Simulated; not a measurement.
# AsP (honeycomb bilayer): band gap by G0W0 on PBE

Wanted: the gap of AsP (honeycomb bilayer) with a many-body correction, and the time that it takes.

Program: an electronic-structure code. Level of theory: PBE, then G0W0 on it, plane waves, PAW. Results are calculated unless marked as measured.

## (1) Starting point

The cell holds 4 atoms: 2 P and 2 As. Cell: a = 3.440 Å, b = 3.440 Å, c = 39.100 Å, α = 90.0°, β = 90.0°, γ = 120.0°. Regions: layer 1 (PAs-hc), 2 atoms (1 P and 1 As); layer 2 (PAs-hc), 2 atoms (1 P and 1 As). Vacuum lies along c.

The start is a generated structure, not a measured one. At the settings of the band run the largest force is still 0.11 eV/Å. The default PAW set here is soft_2. Its files were made with PBE. The Coulomb interaction is cut off across the vacuum.

## (2) Relaxing the structure

The structure is relaxed first.

This step: DFT, PBE-D3(BJ), plane waves, PAW.

input.yaml reads:

```yaml
crystal:
  lattice:
    - [3.44, 0.0, 0.0]
    - [-1.72, 2.979127389, 0.0]
    - [0.0, 0.0, 39.1]
  atoms:
    - { symbol: P, position: [0.3333333333, 0.6666666667, 0.4578005116] }
    - { symbol: As, position: [0.6666666667, 0.3333333333, 0.4240409208] }
    - { symbol: P, position: [0.3333333333, 0.6666666667, 0.5759590792] }
    - { symbol: As, position: [0.6666666667, 0.3333333333, 0.5421994884] }
  periodic: [true, true, false]
kpoints:
  mp_grid: { grid: [9, 9, 1] }
hamiltonian:
  xc: pbe
  dispersion: d3bj
scf:
  occupations: { method: fermi_dirac, width: 0.02 }
relax:
  f_tol: 0.01
  max_steps: 100
  cell: {}
```

Launch:

```
$ dft run input.yaml --threads 4 --pin off --max-ram 17510MiB --backend cpu --events-out ev --progress --plain --runs-dir out
```

Numbers of over 12 decimals in the logs are rounded to 6 here.

Output:

```text
Engine: dft, aarch64-unknown-linux-gnu
Pseudopotentials: kind: paw
Pseudopotential: P, paw, valence charge 5, recommended cutoff 420 eV (normal), P.paw
Pseudopotential: As, paw, valence charge 15, recommended cutoff 420 eV (normal), As.paw
Functional definition: PBE
  parameter kappa = 0.804
  parameter beta = 0.066725
  exchange = pbe_x(kappa = kappa, mu = beta*pi^2/3)
  correlation = pbe_c(beta = beta)
Crystal: 4 atoms, lattice volume = 400.705 Å³
Basis set: ecut = 420 eV, 7799 PW (Γ), exchange–correlation on 48×48×540 points (8 copies of the dense FFT grid, shifted against one another)
Bands: 24, of which v1, the nominal top of the filled ones, is band 20 counted from 1 (19 counted from 0)
Symmetry: 6 space group operations
Space group: P3m1 (ITA 156), of the structure as read, at distance tolerance 7.4e-5 Å
k-points: 12 of 81 (time reversal used)
Non-local potential: P, projectors of the file, l = 0: 2, l = 1: 2, l = 2: 2
Non-local potential: As, projectors of the file, l = 0: 2, l = 1: 2, l = 2: 3, l = 3: 1
PAW form: soft (Blöchl's): semilocal exchange-correlation on the pseudo side does not see the compensation charge
PAW one-centre angular grid: P, 110 points (default); XC on 64 Gauss nodes
PAW one-centre angular grid: As, 590 points (default); XC on 64 Gauss nodes
Initial density: superposition of atomic densities (neutral atoms: chi_scale 0, normalization atom), corrected by the library's trained network
Initial wavefunctions: pseudopotential atomic-orbital guess
Functional: x = pbe(κ = 0.804, μ = 0.219515), c = pbe(β = 0.066725)
SCF iter   1: F=—  HF=-11224.473505 eV  |F-HF|=—  |Δ(HF+E_count)|=         —  Δρ=1.18e-3  dr2=1.11e-1  ethr=1.77e-3  ⟨swp⟩=12.6  Hψ=1923  notcnv=0
preconditioner: auto → Resta (q_TF=auto, 1.858 Å⁻¹)  ε∞=2.0  [insulator: Δε(μ)=1.068 eV  Ē_g=8.502 eV  σ=0.020 eV  W_gap=1.00  n_scr=22 (ndim 8)  ℏωp=8.3 eV  f_vac=0.744  D(μ)=0.00/eV (n_scr^D=0)  ε∞_Penn≈2.0  vacuum switching on, ρ_ref=5.2e-3 e/Å³]
SCF iter   2: F=—  HF=-11224.478700 eV  |F-HF|=—  |Δ(HF+E_count)|=   5.20e-3  Δρ=2.20e-3  dr2=1.85e-1  ethr=2.77e-4  ⟨swp⟩=4.0  Hψ=592  notcnv=0
SCF iter   3: F=—  HF=-11224.459517 eV  |F-HF|=—  |Δ(HF+E_count)|=   1.92e-2  Δρ=6.69e-4  dr2=4.51e-3  ethr=2.77e-4  ⟨swp⟩=3.3  Hψ=496  notcnv=0
SCF iter   4: F=—  HF=-11224.459048 eV  |F-HF|=—  |Δ(HF+E_count)|=   4.70e-4  Δρ=2.17e-4  dr2=7.87e-4  ethr=1.13e-5  ⟨swp⟩=2.8  Hψ=580  notcnv=0
SCF iter   5: F=—  HF=-11224.459143 eV  |F-HF|=—  |Δ(HF+E_count)|=   9.56e-5  Δρ=1.68e-4  dr2=4.01e-4  ethr=1.97e-6  ⟨swp⟩=2.8  Hψ=481  notcnv=0
SCF iter   6: F=—  HF=-11224.459128 eV  |F-HF|=—  |Δ(HF+E_count)|=   1.50e-5  Δρ=8.57e-5  dr2=5.32e-5  ethr=1.00e-6  ⟨swp⟩=2.1  Hψ=341  notcnv=0
SCF iter   7: F=—  HF=-11224.459106 eV  |F-HF|=—  |Δ(HF+E_count)|=   2.26e-5  Δρ=2.49e-5  dr2=5.27e-6  ethr=1.33e-7  ⟨swp⟩=2.2  Hψ=418  notcnv=0
SCF iter   8: F=—  HF=-11224.459107 eV  |F-HF|=—  |Δ(HF+E_count)|=   1.64e-6  Δρ=4.94e-6  dr2=1.91e-7  ethr=1.32e-8  ⟨swp⟩=2.7  Hψ=445  notcnv=0
SCF iter   9: F=-11224.459107 eV  HF=-11224.459107 eV  |F-HF|=1.24e-8  |Δ(HF+E_count)|=   7.24e-8  Δρ=1.04e-6  dr2=7.21e-9  ethr=2.50e-10  ⟨swp⟩=6.5  Hψ=1308  notcnv=0
SCF 1 converged in 9 iterations: F = -11224.459107 eV  dr2 = 7.21e-9
  greatest PAW one-centre occupation: 0.999 electrons in one spin orbital (limit 2), on the As atom at site 3 (counted from 0), in its partial waves of l = 2
relax step   1: F+E_penalty+E_count = -11224.45910748 eV  Δ(F+E_penalty+E_count) = +0.000e0 eV  max|allowed force component| = 4.874e-2 eV/Å  Δτ_max = 0.0000 Å  P = -0.664 N/m  Ω = 400.705 Å³  fix = [c, alpha, beta]  reactions: c +0.000 N/m  (9 SCF iters, dr2 threshold 1.00e-7 eV, accepted)
[...]
relax step   2: F+E_penalty+E_count = -11224.46658731 eV  Δ(F+E_penalty+E_count) = -7.480e-3 eV  max|allowed force component| = 1.679e-1 eV/Å  Δτ_max = 0.1910 Å  P = +0.220 N/m  Ω = 396.644 Å³  energy of the carried Pulay correction = +1.094e-4 eV  fix = [c, alpha, beta]  reactions: c +0.000 N/m  (8 SCF iters, dr2 threshold 4.00e-7 eV, accepted)
[...]
relax step   3: F+E_penalty+E_count = -11224.47058182 eV  Δ(F+E_penalty+E_count) = -3.995e-3 eV  max|allowed force component| = 2.623e-2 eV/Å  Δτ_max = 0.0846 Å  P = -0.059 N/m  Ω = 398.269 Å³  energy of the carried Pulay correction = +6.551e-5 eV  fix = [c, alpha, beta]  reactions: c -0.000 N/m  (7 SCF iters, dr2 threshold 4.00e-7 eV, accepted)
[...]
relax step   4: F+E_penalty+E_count = -11224.47101674 eV  Δ(F+E_penalty+E_count) = -4.349e-4 eV  max|allowed force component| = 4.073e-3 eV/Å  Δτ_max = 0.0204 Å  P = -0.012 N/m  Ω = 398.122 Å³  energy of the carried Pulay correction = +6.947e-5 eV  fix = [c, alpha, beta]  reactions: c -0.000 N/m  (7 SCF iters, dr2 threshold 4.30e-8 eV, accepted)
[...]
relax step   5: F+E_penalty+E_count = -11224.47094856 eV  Δ(F+E_penalty+E_count) = +6.818e-5 eV  max|allowed force component| = 4.072e-3 eV/Å  Δτ_max = 0.0000 Å  P = -0.013 N/m  Ω = 398.122 Å³  fix = [c, alpha, beta]  reactions: c -0.000 N/m  stress off target by 1.30e-2 N/m on what of the cell is left free  SCF on the basis re-selected at this cell (its energy is not comparable with the rows above)  (7 SCF iters)
basis re-selected at this cell: Δ(F+E_penalty+E_count) = +6.818e-5 eV, ΔP = -0.001 N/m vs the last step (what re-selecting the basis moved, of the pressure what is left beyond the Pulay correction that the steps carried, after the strain that the cell walked since its last selection, with what the two solves' SCF thresholds leave and, on support functions, any second-order correction that the steps lacked; it is no m [...]
SCF converged after 7 iterations
Free energy (F): -11224.470949 eV
Harris-Foulkes:  -11224.470949 eV  (|F-HF|=1.06e-10)
Internal energy: -11224.470949 eV  (E = F + TS)
E sigma→0 (E₀):  -11224.470949 eV
Fermi energy:    -4.719781 eV
--- Per-component energies (eV) ---
  E_band       = -1035.397537
  E_kinetic    = 342.931247
  E_local      = -105473.012030  (includes V_loc(G=0)·N_el)
  E_nonlocal   = -1272.756693
  E_hartree    = 52597.439555
  E_xc         = -279.724774
  E_vxc        = -277.596109  (∫ρ·V_xc dr)
  E_paw        = -4808.337231  (= ΣΔE_a)
  E_vpaw       = 450.157107  (= ΣTr[D̂ρ^β])
  E_aug_tail   = 0.000023  (compensation charges beyond the density's cutoff)
  E_ewald      = 47670.095744
  E_disp       = -1.106789  (pairwise vdW)
  E_smearing   = -0.000000  (= −TS)
  E_closure    = 0.000000  (closes the sum)
  Σ components = -11224.470949   (vs F -11224.470949, Δ=0.00e0)
--- Forces (eV/Å), atoms counted from 1 ---
  atom   1  P     -0.00000000    -0.00000000     0.00383098
  atom   2  As     0.00000000     0.00000000    -0.00103419
  atom   3  P      0.00000000    -0.00000000     0.00127493
  atom   4  As     0.00000000     0.00000000    -0.00407160
  max |Σ_I F_I| component: 1.12e-7 eV/Å
--- 2D stress c σ (N/m, compression-positive) ---
       -0.012984      -0.000000       0.000000
       -0.000000      -0.012984       0.000000
        0.000000       0.000000      -0.000000
  P = ½ c Tr σ = -0.0130 N/m
--- Relaxed structure (4 steps of the walk, 4 accepted, 1 SCFs on fresh bases) ---
  F+E_penalty+E_count = -11224.47094856 eV   max|allowed force component| = 4.072e-3 eV/Å   (the final SCF, on the basis selected at the relaxed cell)
  cell:  # Å, volume = 398.1221 Å³
    - [3.428897, 0.0, 0]
    - [-1.714448, 2.969512, 0]
    - [0, 0, 39.1]
  atoms:
    - { symbol: P, position: [0.333333, 0.666667, 0.461046] }
    - { symbol: As, position: [0.666667, 0.333333, 0.427227] }
    - { symbol: P, position: [0.333333, 0.666667, 0.572769] }
    - { symbol: As, position: [0.666667, 0.333333, 0.538958] }
```

Wall time 11 s (4 threads of Arm Neoverse V2, shared host); peak memory 0.63 GiB.

Step by step:

```csv
step,energy less that of the first step (eV),largest force component (eV/Å),volume (Å³)
1,0.0000,0.0487,400.70
2,-0.0075,0.1679,396.64
3,-0.0115,0.0262,398.27
4,-0.0119,0.0041,398.12
5*,-0.0118,0.0041,398.12
```

Relaxation steps marked * repeat the geometry before them on a plane-wave basis chosen anew for their cell, so energy and pressure can jump there.

Forces are held to the 6 operations that the run works with; a distortion that breaks them can't arise in this run.

```csv
cell as run,before,after,change
a (Å),3.440,3.429,-0.3 %
b (Å),3.440,3.429,-0.3 %
```

The atoms that moved most (Å, along periodic axes as changes of fractional coordinates times the final cell, across vacuum about the mean position):

```csv
atom,dx,dy,dz,length
P1,0.000,0.000,0.127,0.127
As4,0.000,0.000,-0.127,0.127
P3,0.000,0.000,-0.125,0.125
As2,0.000,0.000,0.125,0.125
```

Final coordinates:

```xyz
4
Lattice="3.4289 0.0000 0.0000 -1.7144 2.9695 0.0000 0.0000 0.0000 39.1000" Properties=species:S:1:pos:R:3
P     0.0000    1.9797   18.0269
As    1.7144    0.9898   16.7046
P     0.0000    1.9797   22.3953
As    1.7144    0.9898   21.0733
```

## (3) Bands along the symmetry lines

Levels along a band path and on the mesh show where this functional puts the band edges.

This step: DFT, PBE, plane waves, PAW.

The cell differs from the one that the last finished run ended in (c 39.100 → 34.600 Å).

input.yaml reads:

```yaml
crystal:
  lattice:
    - [3.4288969082, 0.0, 0.0]
    - [-1.7144484541, 2.9695118294, 0.0]
    - [0.0, 0.0, 34.6]
  atoms:
    - { symbol: P, position: [0.3333333333, 0.6666666667, 0.4559815714] }
    - { symbol: As, position: [0.6666666667, 0.3333333333, 0.417764162] }
    - { symbol: P, position: [0.3333333333, 0.6666666667, 0.582235838] }
    - { symbol: As, position: [0.6666666667, 0.3333333333, 0.5440271961] }
  periodic: [true, true, false]
kpoints:
  mp_grid: { grid: [6, 6, 1] }
  band_path:
    path:
      - [0, 0, 0]
      - [0.5, 0, 0]
      - [0.3333333333333, 0.3333333333333, 0]
      - [0, 0, 0]
    npoints: 10
hamiltonian:
  xc: pbe
scf:
  occupations: { method: fermi_dirac, width: 0.02 }
  n_extra_bands: 5
output:
  eigenvalues: true
  forces: true
  stress: true
  write_density: true
  write_potential: true
  elf: true
  volumetric_format: npy
```

Output:

```text
[...]
Crystal: 4 atoms, lattice volume = 352.302 Å³
Basis set: ecut = 420 eV, 6859 PW (Γ), exchange–correlation on 48×48×480 points (8 copies of the dense FFT grid, shifted against one another)
Bands: 25, of which v1, the nominal top of the filled ones, is band 20 counted from 1 (19 counted from 0)
Symmetry: 6 space group operations
[...]
k-points: 7 of 36 (time reversal used)
[...]
SCF iter   1: F=—  HF=-11223.333936 eV  |F-HF|=—  |Δ(HF+E_count)|=         —  Δρ=1.31e-3  dr2=1.23e-1  ethr=1.77e-3  ⟨swp⟩=13.0  Hψ=1243  notcnv=0
[...]
SCF iter   9: F=-11223.319890 eV  HF=-11223.319890 eV  |F-HF|=1.01e-8  |Δ(HF+E_count)|=   7.42e-8  Δρ=1.45e-6  dr2=1.09e-8  ethr=2.50e-10  ⟨swp⟩=19.7  Hψ=1751  notcnv=0
SCF 1 converged in 9 iterations: F = -11223.319890 eV  dr2 = 1.09e-8
[...]
NSCF: frozen V_eff on 31 k-points
SCF converged after 9 iterations
Free energy (F): -11223.319890 eV
[...]
Internal energy: -11223.319890 eV  (E = F + TS)
E sigma→0 (E₀):  -11223.319890 eV
Fermi energy:    -4.736040 eV
[...]
--- Forces (eV/Å), atoms counted from 1 ---
  atom   1  P      0.00000000     0.00000000    -0.09193073
  atom   2  As     0.00000000     0.00000000    -0.06616764
  atom   3  P      0.00000000     0.00000000     0.05160455
  atom   4  As     0.00000000     0.00000000     0.10645930
  max |Σ_I F_I| component: 3.45e-5 eV/Å
--- 2D stress c σ (N/m, compression-positive) ---
        2.025516       0.000000       0.000000
        0.000000       2.025516       0.000000
        0.000000       0.000000       0.000000
  P = ½ c Tr σ = 2.0255 N/m
--- Band table (eV; the first three rows and the last of 7) ---
  k-point 0: bands = [... 16 lower, -5.9523, -5.5582, -5.5582, -5.2029, -3.0719, -2.4619, -2.1789, -2.1789, ... 1 higher]
  k-point 1: bands = [... 16 lower, -6.7025, -6.6836, -6.2866, -5.1499, -3.3337, -2.8352, -1.4564 (-1.4563°), -1.1346, ... 1 higher]
  k-point 2: bands = [... 16 lower, -7.6320, -7.2329, -6.5653, -6.1746, -4.3211, -3.4178, -2.0130, -1.1501, ... 1 higher]
  k-point 6: bands = [... 16 lower, -8.1706, -8.1479, -7.3116, -7.2155, -4.2897, -3.1713, -1.4712, -1.3114, ... 1 higher]
  ° read free of the cell's end (the report's vacuum.weakly_bound_levels)
```

Elapsed: 3.8 s, on 4 threads; peak memory 0.62 GiB.

The column dr2 measures how far the density is from self-consistency, as an energy; F and HF (Harris–Foulkes) agree once it is small.

This step gave:

```
filled bands                    : 20
gap                             : 0.7667 eV
valence top at                  : k = (0.067, 0.067, 0.000)
conduction bottom at            : k = (0.350, 0.000, 0.000)
least direct gap                : 1.542 eV
cell height                     : 34.6 Å
thickness between outer atoms   : 5.691 Å
ionisation potential (top face) : 5.534 eV
electron affinity (top face)    : 4.767 eV
```

Over mesh and path the gap is 0.767 eV, from k = (0.067, 0.067, 0.000) to k = (0.350, 0.000, 0.000). The least direct gap found is 1.542 eV, at k = (0.250, 0.000, 0.000). On the 6×6×1 mesh alone the same run gives 0.829 eV, so that mesh misses an edge of PBE: 0.829 − 0.767 = +0.062 eV.

Electronic bands along the path, in eV, zero at the top of the highest nominally filled band:

```csv
point,band 17,band 18,band 19,band 20,band 21,band 22,band 23,band 24
Γ,-0.85,-0.46,-0.46,-0.10,2.03,2.64,2.92,2.92
halfway,-2.11,-1.71,-1.39,-0.42,1.13,1.81,3.80,3.92
M,-2.89,-2.62,-2.49,-1.81,1.11,1.47,2.35,3.47
halfway,-3.61,-2.83,-2.58,-1.78,1.75,2.27,3.01,3.53
K,-3.07,-3.05,-2.21,-2.12,0.81,1.93,3.63,3.79
halfway,-3.31,-2.91,-1.29,-0.49,2.29,2.75,3.06,3.55
Γ,-0.85,-0.46,-0.46,-0.10,2.03,2.64,2.92,2.92
```

Electrostatic potential energy in the ca plane at fractional y = 0.333, with atoms of As within 0.2 Å of it. With pseudopotentials it is smooth inside the atoms' cores, unlike the true potential.

Ten even steps from '0' (-21 eV) to '9' (0 eV), each cell a mean:
```
99999999999999999862013678899862013678899999
99999999999999999721540478999721640478999999
99999999999999998616991278998616992278999999
99999999999999999714980378999714981378999999
99999999999999999840101578899840101578999999
99999999999999999875345667899875445667899999
99999999999999999988776556789988776556899999
99999999999999999988876545789998876545799999
99999999999999999887666656889987666666899999
```
Columns run along c (16.0 Å, from fractional 0.21 to 0.67 of the cell; values clipped at the 3rd and 97th percentile), rows up along a (3.4 Å). Atoms in or near the plane, at fractional coordinates: As at (0.42, 0.67), As at (0.54, 0.67).

Valence density in the ca plane at fractional y = 0.333, with atoms of As within 0.2 Å of it. It is the smooth field of the valence electrons, not physical close to the nuclei.

Values in e/Å³, 5 rows by 16 columns, each cell a mean:
```
 0  0  0  0  0  0  0  2  0  0  0  2  1  0  0  0
 0  0  0  0  0  0  1 16  1  0  0 11  7  0  0  0
 0  0  0  0  0  0  0  3  0  0  0  2  1  0  0  0
 0  0  0  0  0  0  0  0  0  0  0  0  0  0  0  0
 0  0  0  0  0  0  0  0  0  0  0  0  0  0  0  0
```
Columns run along c (16.0 Å, from fractional 0.21 to 0.67 of the cell), rows up along a (3.4 Å). Atoms in or near the plane, at fractional coordinates: As at (0.42, 0.67), As at (0.54, 0.67).

[end of part 1 of 2]

[Paths, hosts, dates, memory and timing lines, banners, echoed tables and standing remarks are left out of the program output.]

[Logs are printed without paths, hosts, clocks, repeated set-up lines and the standing remarks that a program may print on its own settings, such as how far it seeks lower states.]

[Runs of the session that timed out or met a known fault of the program may be left out.]

[Cells called generated may have been cut or substituted from an entry of the Crystallography Open Database or the Materials Project.]

[Hosts, paths, dates, database ids (printed as entryN), source tags and the programs' standing remarks are cut or masked in the printed files.]
